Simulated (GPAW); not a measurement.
# STM contrast on 2H-TaS2 monolayer

What would a tunnelling microscope show on 2H-TaS2 monolayer?

Program: GPAW 26.7.0. Level of theory: GPAW, PAW setups; layer in a repeated cell with vacuum, relaxation of atoms and in-plane cell, in the first sound run; inputs show where later runs differ. Results are calculated unless marked as measured.

## (1) Set-up

The cell holds 3 atoms: 2 S and 1 Ta. Cell: a = 3.340 Å, b = 3.340 Å, c = 17.488 Å, α = 90.0°, β = 90.0°, γ = 120.0°. Vacuum lies along c.

## (2) Relaxing the atoms

Forces are removed first; all later runs use this geometry.

Contents of run.py:

```python
import json
import numpy as np
from ase import Atoms
from ase.filters import FrechetCellFilter
from ase.optimize import BFGS
from gpaw import GPAW, PW

slab = Atoms(
    ['S', 'Ta', 'S'],
    positions=[
        [-0.00000, 1.92835, 7.00000],
        [0.00000, 0.00000, 8.74398],
        [-0.00000, 1.92835, 10.48796]],
    cell=[[3.34, 0.0, 0.0], [-1.67, 2.89252, 0.0], [0.0, 0.0, 17.488]],
    pbc=[True, True, True])

slab.calc = GPAW(mode=PW(600), xc='PBE', kpts={'size': (9, 9, 1), 'gamma': True},
                 occupations={'name': 'fermi-dirac', 'width': 0.05}, nbands='160%',
                 convergence={'density': 1e-05}, maxiter=200,
                 symmetry={'tolerance': 1e-3}, txt='slab.txt')
result = {}
# The in-plane cell is free; stress needs a cell that repeats along all three vectors
path = []
opt = BFGS(FrechetCellFilter(slab, mask=[1, 1, 0, 0, 0, 1]), maxstep=0.2)
opt.attach(lambda: path.append((slab.get_potential_energy(), slab.positions.tolist(), slab.get_forces().tolist())))
result['relaxed'] = bool(opt.run(fmax=0.02, steps=45))
result['path'] = path
result['cell'] = slab.cell.tolist()
print('in-plane lattice', slab.cell.cellpar().round(4)[[0, 1, 5]])
energy = slab.get_potential_energy()
fermi = slab.calc.get_fermi_level()
v = slab.calc.get_electrostatic_potential().mean((0, 1)) - fermi
n = slab.calc.get_pseudo_density().mean((0, 1))
L = slab.cell[2, 2]
z = np.arange(len(v)) * L / len(v)
low, high = slab.positions[:, 2].min(), slab.positions[:, 2].max()
below, above = np.interp([low - 4.8, high + 4.8], z, v)
slopes = [np.interp(x, z, np.gradient(v, z)) for x in (low - 4.8, high + 4.8)]
eps = np.array([[slab.calc.get_eigenvalues(k, s) for k in range(len(slab.calc.get_ibz_k_points()))]
                for s in range(slab.calc.get_number_of_spins())]) - fermi
top, bottom = eps[eps < 0].max(), eps[eps > 0].min()
dipole = slab.get_dipole_moment()[2]
print(f'energy {energy:.4f} eV, Fermi level {fermi:.4f} eV, dipole {dipole:.5f} e A')
print(f'potential 4.8 A off the faces, from the Fermi level: lower {below:.4f} eV, upper {above:.4f} eV')
print(f'slope of the potential there: lower {slopes[0]:.5f}, upper {slopes[1]:.5f} eV/A')
print(f'nearest levels on the mesh: {top:.4f} and {bottom:.4f} eV')
print('magnetic moment', round(slab.get_magnetic_moment(), 3))
result.update(energy=energy, fermi=fermi, dipole=dipole, below=below, above=above, slopes=slopes, edges=[top, bottom],
              z=z.tolist(), v=v.tolist(), n=n.tolist(), positions=slab.positions.tolist(),
              forces=slab.get_forces(apply_constraint=False).tolist(), moments=slab.get_magnetic_moments().tolist())
json.dump(result, open('result.json', 'w'))
```

Started as:

```
OMP_NUM_THREADS=1 OPENBLAS_NUM_THREADS=1 python run.py
```

The program printed:

```text
Step          Energy          fmax
BFGS:    0      -20.759034        2.537521
BFGS:    1      -20.940559        2.079263
BFGS:    2      -21.201850        0.775497
BFGS:    3      -21.232202        0.323049
BFGS:    4      -21.237102        0.304296
BFGS:    5      -21.249085        0.088840
BFGS:    6      -21.249774        0.023177
BFGS:    7      -21.249837        0.001660
in-plane lattice [  3.3425   3.3425 120.    ]
energy -21.2399 eV, Fermi level -1.4933 eV, dipole -0.00041 e A
potential 4.8 A off the faces, from the Fermi level: lower 5.9458 eV, upper 5.9478 eV
slope of the potential there: lower -0.00047, upper -0.00039 eV/A
nearest levels on the mesh: -0.0495 and 0.0146 eV
magnetic moment 0.0
```

Wall time 2.8 min (1 thread of Arm Neoverse V1, shared host); peak memory 0.28 GiB.

Numbers from this step:

```yaml
dipole_along_the_normal: -4.05e-4 e·Å
levels_nearest_the_fermi_level_on_the_mesh: -0.04947, 0.01462 eV from the Fermi level
```

The electrostatic potential energy of an electron (without an applied field's), less the Fermi level, planar mean by z:

z (Å), electrostatic potential energy of an electron (without an applied field's), less the Fermi level, planar mean (eV) and a bar from the least value:
```
        0        5.9 ##############################
        1        5.9 ##############################
        2        5.9 ##############################
        3        5.9 ##############################
        4        5.9 ##############################
        5        5.9 ##############################
        6        4.8 #############################
        7      -13.1 #####
        8       -6.5 ##############
        9      -17.3 
       10      -10.7 ########
       11        0.8 #######################
       12        5.7 ##############################
       13        5.9 ##############################
       14        5.9 ##############################
       15        5.9 ##############################
       16        5.9 ##############################
       17        5.9 ##############################
```

Table of pseudo valence density, planar mean by z:

| z (Å) | pseudo valence density, planar mean (e/Å³) |
| --- | --- |
| 4.0 | 1.1e-4 |
| 4.5 | 5.3e-4 |
| 5.0 | 0.00262 |
| 5.5 | 0.0131 |
| 6.0 | 0.0643 |
| 6.5 | 0.242 |
| 7.0 | 0.374 |
| 7.5 | 0.467 |
| 8.0 | 0.470 |
| 8.5 | 0.973 |
| 9.0 | 0.954 |
| 9.5 | 0.468 |
| 10.0 | 0.464 |
| 10.5 | 0.374 |
| 11.0 | 0.236 |
| 11.5 | 0.0617 |
| 12.0 | 0.0126 |
| 12.5 | 0.00252 |
| 13.0 | 5.1e-4 |
| 13.5 | 1.1e-4 |

The relaxation lowered the energy of the cell by 0.494 eV (energies extrapolated to zero smearing; the optimiser's log prints free energies). The largest force left on a free atom is 0.0017 eV/Å.

## (3) Plane waves, PBE

The work function is the vacuum plateau of the electrostatic potential less the Fermi level; a dipole layer lets the two faces have plateaus of their own.

This step: GPAW, PAW setups; slab in vacuum (GPAW 26.7.0).

The cell differs from the one that the last finished run ended in (c 17.488 → 17.128 Å).

Contents of run.py:

```python
import json
import numpy as np
from ase import Atoms
from ase.dft.stm import STM
from gpaw import GPAW, PW

slab = Atoms(
    ['S', 'Ta', 'S'],
    positions=[
        [0.00000, 1.92981, 7.00000],
        [-0.00000, -0.00000, 8.56420],
        [0.00000, 1.92981, 10.12840]],
    cell=[[3.34252, -0.0, 0.0], [-1.67126, 2.89471, 0.0], [0.0, 0.0, 17.1284]],
    pbc=[True, True, False])

slab.calc = GPAW(mode=PW(400), xc='PBE', kpts={'size': (9, 9, 1), 'gamma': True},
                 occupations={'name': 'fermi-dirac', 'width': 0.05}, nbands='160%',
                 convergence={'density': 1e-05}, maxiter=200,
                 poissonsolver={'dipolelayer': 'xy'},
                 symmetry={'tolerance': 1e-3}, txt='slab.txt')
result = {}
energy = slab.get_potential_energy()
fermi = slab.calc.get_fermi_level()
v = slab.calc.get_electrostatic_potential().mean((0, 1)) - fermi
n = slab.calc.get_pseudo_density().mean((0, 1))
L = slab.cell[2, 2]
z = np.arange(len(v)) * L / len(v)
low, high = slab.positions[:, 2].min(), slab.positions[:, 2].max()
below, above = np.interp([low - 4.8, high + 4.8], z, v)
slopes = [np.interp(x, z, np.gradient(v, z)) for x in (low - 4.8, high + 4.8)]
eps = np.array([[slab.calc.get_eigenvalues(k, s) for k in range(len(slab.calc.get_ibz_k_points()))]
                for s in range(slab.calc.get_number_of_spins())]) - fermi
top, bottom = eps[eps < 0].max(), eps[eps > 0].min()
dipole = slab.get_dipole_moment()[2]
print(f'energy {energy:.4f} eV, Fermi level {fermi:.4f} eV, dipole {dipole:.5f} e A')
print(f'potential 4.8 A off the faces, from the Fermi level: lower {below:.4f} eV, upper {above:.4f} eV')
print(f'slope of the potential there: lower {slopes[0]:.5f}, upper {slopes[1]:.5f} eV/A')
print(f'nearest levels on the mesh: {top:.4f} and {bottom:.4f} eV')
print('magnetic moment', round(slab.get_magnetic_moment(), 3))
result.update(energy=energy, fermi=fermi, dipole=dipole, below=below, above=above, slopes=slopes, edges=[top, bottom],
              z=z.tolist(), v=v.tolist(), n=n.tolist(), positions=slab.positions.tolist(),
              forces=slab.get_forces(apply_constraint=False).tolist(), moments=slab.get_magnetic_moments().tolist())

# Images need the states of the whole zone, up to time reversal
slab.calc = slab.calc.fixed_density(symmetry={'point_group': False}, txt='states.txt', nbands='250%',
                                    convergence={'bands': 'CBM+1.3'})
stm = STM(slab)
result['stm'] = []
for bias in [-1.0, 1.0]:
    height = high + 4.0
    current = stm.get_averaged_current(bias, height)
    x, y, h = stm.scan(bias, current)
    i, f = divmod(height / L * stm.ldos.shape[2], 1)
    I = abs((1 - f) * stm.ldos[:, :, int(i)] + f * stm.ldos[:, :, int(i) + 1])
    print(f'bias {bias} V: mean current at 4.0 A {current:.4e}, corrugation {np.ptp(h):.4f} A')
    result['stm'].append(dict(bias=bias, current=current, h=(h - high).tolist(), I=I.tolist()))
json.dump(result, open('result.json', 'w'))
```

The program printed:

```text
energy -21.2091 eV, Fermi level -1.4008 eV, dipole -0.00001 e A
potential 4.8 A off the faces, from the Fermi level: lower 5.9483 eV, upper 5.9483 eV
slope of the potential there: lower -0.00005, upper 0.00005 eV/A
nearest levels on the mesh: -0.0496 and 0.0146 eV
magnetic moment 0.0
bias -1.0 V: mean current at 4.0 A 6.2367e-07, corrugation 0.2323 A
bias 1.0 V: mean current at 4.0 A 1.7611e-06, corrugation 0.1201 A
```

The job ended after 49 s (1 thread; peak memory 0.28 GiB).

This step gave:

```yaml
dipole_along_the_normal: -1.06e-5 e·Å
levels_nearest_the_fermi_level_on_the_mesh: -0.04957, 0.01465 eV from the Fermi level
upper_work_function: 5.948 eV
lower_work_function: 5.948 eV
corrugation_minus_1: 0.2323 Å
corrugation_1: 0.1201 Å
```

Table of electrostatic potential energy of an electron (without an applied field's), less the Fermi level, planar mean by z:

| z (Å) | electrostatic potential energy of an electron (without an applied field's), less the Fermi level, planar mean (eV) |
| --- | --- |
| 0 | 5.95 |
| 1 | 5.95 |
| 2 | 5.95 |
| 3 | 5.95 |
| 4 | 5.94 |
| 5 | 5.87 |
| 6 | 3.98 |
| 7 | -16.2 |
| 8 | -9.58 |
| 9 | -12.7 |
| 10 | -15.1 |
| 11 | 2.97 |
| 12 | 5.83 |
| 13 | 5.94 |
| 14 | 5.95 |
| 15 | 5.95 |
| 16 | 5.95 |
| 17 | 5.95 |

Pseudo valence density, planar mean against z:

```csv
z (Å),"pseudo valence density, planar mean (e/Å³)"
0.00,0
0.64,0
1.07,0
1.71,0
2.36,1.3e-6
3.00,8.2e-6
3.43,3.1e-5
4.07,2.3e-4
4.71,0.00177
5.35,0.0140
5.78,0.0552
6.42,0.293
7.07,0.386
7.49,0.468
8.14,0.696
8.78,1.02
9.42,0.452
9.85,0.464
10.49,0.375
11.13,0.106
11.56,0.0280
12.20,0.00352
12.85,4.6e-4
13.49,6.1e-5
13.92,1.7e-5
14.56,2.2e-6
15.20,0
15.84,0
16.27,0
16.91,0
```

Tip height over the top atom over a1 and a2. Sample bias -1 V, constant current at the mean current 4.0 Å over the top atom.

Values in Å, 16 rows by 16 columns:
```
3.90 3.92 3.95 3.97 4.00 4.03 4.05 4.06 4.06 4.05 4.03 4.00 3.97 3.95 3.92 3.90
3.93 3.95 3.97 3.99 4.03 4.06 4.08 4.08 4.08 4.06 4.03 3.99 3.97 3.95 3.93 3.92
3.95 3.97 3.99 4.02 4.06 4.08 4.09 4.09 4.08 4.06 4.02 3.99 3.97 3.95 3.93 3.93
3.97 4.00 4.03 4.06 4.09 4.10 4.10 4.10 4.09 4.06 4.03 4.00 3.97 3.95 3.94 3.95
3.99 4.03 4.06 4.08 4.10 4.11 4.11 4.10 4.08 4.06 4.03 3.99 3.97 3.96 3.96 3.97
4.00 4.05 4.08 4.09 4.10 4.11 4.10 4.09 4.08 4.05 4.00 3.99 3.98 3.98 3.98 3.99
4.02 4.06 4.08 4.09 4.10 4.10 4.09 4.08 4.06 4.02 3.99 3.99 3.99 3.99 3.99 3.99
4.03 4.06 4.08 4.08 4.09 4.08 4.08 4.06 4.03 4.00 3.99 3.99 3.99 3.99 3.99 4.00
4.02 4.05 4.06 4.06 4.06 4.06 4.05 4.02 4.00 4.00 4.00 4.00 4.00 4.00 4.00 4.00
4.00 4.03 4.03 4.02 4.03 4.03 4.00 3.99 3.99 4.00 4.01 4.01 4.01 4.00 3.99 3.99
3.99 4.00 3.99 3.99 4.00 3.99 3.99 3.99 3.99 4.00 4.01 4.01 4.00 3.99 3.99 3.99
3.97 3.97 3.97 3.97 3.97 3.97 3.98 3.99 3.99 4.00 4.01 4.00 3.99 3.99 3.98 3.97
3.95 3.95 3.95 3.95 3.95 3.96 3.98 3.99 3.99 4.00 4.00 3.99 3.99 3.98 3.96 3.95
3.93 3.92 3.93 3.93 3.94 3.96 3.98 3.99 3.99 4.00 3.99 3.99 3.98 3.96 3.94 3.93
3.90 3.90 3.92 3.93 3.95 3.97 3.99 3.99 4.00 4.00 3.99 3.99 3.97 3.95 3.93 3.92
3.87 3.90 3.93 3.95 3.97 3.99 4.00 4.02 4.03 4.02 4.00 3.99 3.97 3.95 3.93 3.90
```
Columns: a1 from 0 to 0.938; rows upwards: a2 from 0 to 0.938.

Local density of states summed over the bias window over a1 and a2. Sample bias -1 V, constant height 4.0 Å over the top atom.

Ten even steps from '0' (4.69 × 1e-7 arbitrary) to '9' (7.94 × 1e-7 arbitrary):
```
0012457777542100
0124678887642100
1245799997542100
2467999997642111
4579999997542222
5789999987533333
5789999875434434
6789998764433344
5777777544444444
5565655444555444
4444443334554333
2222223434543432
1111123434434321
0000123344433210
0000123444432100
0001245565542100
```
Columns: a1 from 0 to 0.938; rows upwards: a2 from 0 to 0.938.

Tip height over the top atom over a1 and a2. Sample bias 1 V, constant current at the mean current 4.0 Å over the top atom.

Ten even steps from '_' (3.94 Å) to '@' (4.06 Å):
```
__..::--==************==--::..__
..::==++**####%%####**++==::....
::--++**##%%@@@@%%##**++--::::::
--==**##@@@@@@@@@@##**==--------
==**##%%@@@@@@@@%%##**====----==
++**##@@@@@@@@@@##**++====--====
++**%%@@@@@@@@%%**++====----====
==**##%%@@%%##**====----------==
++**########**++==------------==
++**********++==--------------==
====++++========------------====
----==----====--------------====
::::::::------------------------
......::----====------====----::
____..::--================--::..
____..::--==++++==++++==--::..__
```
Columns: a1 from 0 to 0.938; rows upwards: a2 from 0 to 0.938.

Local density of states summed over the bias window over a1 and a2. Sample bias 1 V, constant height 4.0 Å over the top atom.

Values in units of 1e-6 arbitrary, 16 rows by 16 columns:
```
1.5 1.6 1.6 1.7 1.8 1.8 1.8 1.8 1.8 1.8 1.8 1.8 1.7 1.6 1.6 1.5
1.6 1.6 1.7 1.8 1.8 1.9 1.9 1.9 1.9 1.9 1.8 1.8 1.7 1.6 1.6 1.6
1.7 1.7 1.8 1.8 1.9 1.9 2.0 2.0 1.9 1.9 1.8 1.8 1.7 1.7 1.6 1.6
1.7 1.8 1.8 1.9 2.0 2.0 2.0 2.0 2.0 1.9 1.8 1.8 1.7 1.7 1.7 1.7
1.8 1.8 1.9 1.9 2.0 2.0 2.0 2.0 1.9 1.9 1.8 1.8 1.7 1.7 1.7 1.7
1.8 1.8 1.9 2.0 2.0 2.0 2.0 2.0 1.9 1.8 1.8 1.7 1.7 1.7 1.7 1.7
1.8 1.8 1.9 2.0 2.0 2.0 2.0 1.9 1.8 1.8 1.7 1.7 1.7 1.7 1.7 1.7
1.8 1.8 1.9 1.9 2.0 1.9 1.9 1.8 1.8 1.7 1.7 1.7 1.7 1.7 1.7 1.7
1.8 1.8 1.9 1.9 1.9 1.9 1.8 1.8 1.7 1.7 1.7 1.7 1.7 1.7 1.7 1.7
1.8 1.8 1.8 1.8 1.8 1.8 1.8 1.7 1.7 1.7 1.7 1.7 1.7 1.7 1.7 1.7
1.8 1.8 1.8 1.8 1.8 1.8 1.7 1.7 1.7 1.7 1.7 1.7 1.7 1.7 1.7 1.7
1.7 1.7 1.7 1.7 1.7 1.7 1.7 1.7 1.7 1.7 1.7 1.7 1.7 1.7 1.7 1.7
1.7 1.6 1.6 1.7 1.7 1.7 1.7 1.7 1.7 1.7 1.7 1.7 1.7 1.7 1.7 1.7
1.6 1.6 1.6 1.6 1.7 1.7 1.7 1.7 1.7 1.7 1.7 1.7 1.7 1.7 1.7 1.6
1.5 1.5 1.6 1.6 1.7 1.7 1.7 1.7 1.7 1.7 1.7 1.7 1.7 1.7 1.6 1.6
1.5 1.5 1.6 1.7 1.7 1.8 1.8 1.8 1.8 1.8 1.8 1.8 1.7 1.7 1.6 1.5
```
Columns: a1 from 0 to 0.938; rows upwards: a2 from 0 to 0.938.

The potential is flat to 5.4e-5 eV/Å where it is read, so the vacuum is wide enough.

## (4) Summary of results

| Item | Value |
| --- | --- |
| work function, both faces | 5.95 eV |
| dipole along the normal | -1.1e-5 e Å, near the numerical noise |
| corrugation at -1 V | 0.232 Å |
| corrugation at 1 V | 0.120 Å |

**Reading.** The corrugation at constant current is largest at -1 V, where the tip height varies by 0.23 Å over the cell. Negative sample bias images filled states, positive bias empty ones. The images are of Tersoff-Hamann type: an s-wave tip, no tip-sample forces, heights closer than in a microscope. The cell holds an odd number of electrons, so without spin polarisation it must come out metallic and without a moment, whatever its true state. The layer's cell and atoms come from the relaxation; spin-orbit coupling and temperature are left out.

[Logs are printed without paths, hosts, clocks, repeated set-up lines and the standing remarks that a program may print on its own settings, such as how far it seeks lower states.]

[Hosts, paths, dates, database ids (printed as entryN), source tags and the programs' standing remarks are cut or masked in the printed files.]
